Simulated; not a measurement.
**Simulated STM of Cu(100)-c(2x2)-Te, hollow site**

The cell holds 9 atoms: 8 Cu and 1 Te. Its edges and angles: a = 3.610 Å, b = 3.610 Å, c = 24.494 Å, α = 90.0°, β = 90.0°, γ = 90.0°. Vacuum lies along c.

- method: plane-wave DFT, PBE, built-in PAW; Tersoff-Hamann images (and 1 further level or step)
- program: unnamed code
- settings of one run: cutoff 420 eV, 16×16×1 k-mesh, Fermi-Dirac occupations, smearing width 0.05 eV, surface Cu(100)-c(2x2)-Te, hollow site, biases (-0.2, -0.7, -1.5, 0.2, 0.7, 1.5) V, heights (3, 4.5) Å, PAW set soft 2
- cost: 4 runs, 2.1 min in all on 4 threads of Intel Xeon Platinum 8375C at 2.90GHz (Ice Lake), shared host (the runs of this entry)
- notes: The program’s warnings: published levels not confirmed and xc potential rough in thin density. The in-plane cell was held at the value typed in, not relaxed. Spin-orbit coupling is left out, which matters for the bands of elements this heavy.
- work function: 4.44 eV
- filled states, sample bias -0.2 V, setpoint the mean density at 3 Å: corrugation 0.47 Å, highest over Te
- filled states, sample bias -0.2 V, setpoint the mean density at 4.5 Å: corrugation 0.19 Å, highest over Te
- filled states, sample bias -0.7 V, setpoint the mean density at 3 Å: corrugation 0.48 Å, highest over Te
- filled states, sample bias -0.7 V, setpoint the mean density at 4.5 Å: corrugation 0.19 Å, highest over Te
- filled states, sample bias -1.5 V, setpoint the mean density at 3 Å: corrugation 0.48 Å, highest over Te
- filled states, sample bias -1.5 V, setpoint the mean density at 4.5 Å: corrugation 0.18 Å, highest over Te
- empty states, sample bias +0.2 V, setpoint the mean density at 3 Å: corrugation 0.57 Å, highest over Te
- empty states, sample bias +0.2 V, setpoint the mean density at 4.5 Å: corrugation 0.23 Å, highest over Te
- empty states, sample bias +0.7 V, setpoint the mean density at 3 Å: corrugation 0.65 Å, highest over Te
- empty states, sample bias +0.7 V, setpoint the mean density at 4.5 Å: corrugation 0.29 Å, highest over Te
- empty states, sample bias +1.5 V, setpoint the mean density at 3 Å: corrugation 0.52 Å, highest over Te
- empty states, sample bias +1.5 V, setpoint the mean density at 4.5 Å: corrugation 0.19 Å, highest over Te

The bright spots lie over Te in the filled states and over Te in the empty states, with corrugations from 0.18 to 0.65 Å. Between 3 and 5 Å the density falls as exp(−2κz) with κ from 1.07 to 1.23 Å⁻¹, so the current drops by a factor of 8.4 to 12 per ångström.

[Hosts, paths, dates, database ids (printed as entryN), source tags and the programs' standing remarks are cut or masked in the printed files.]
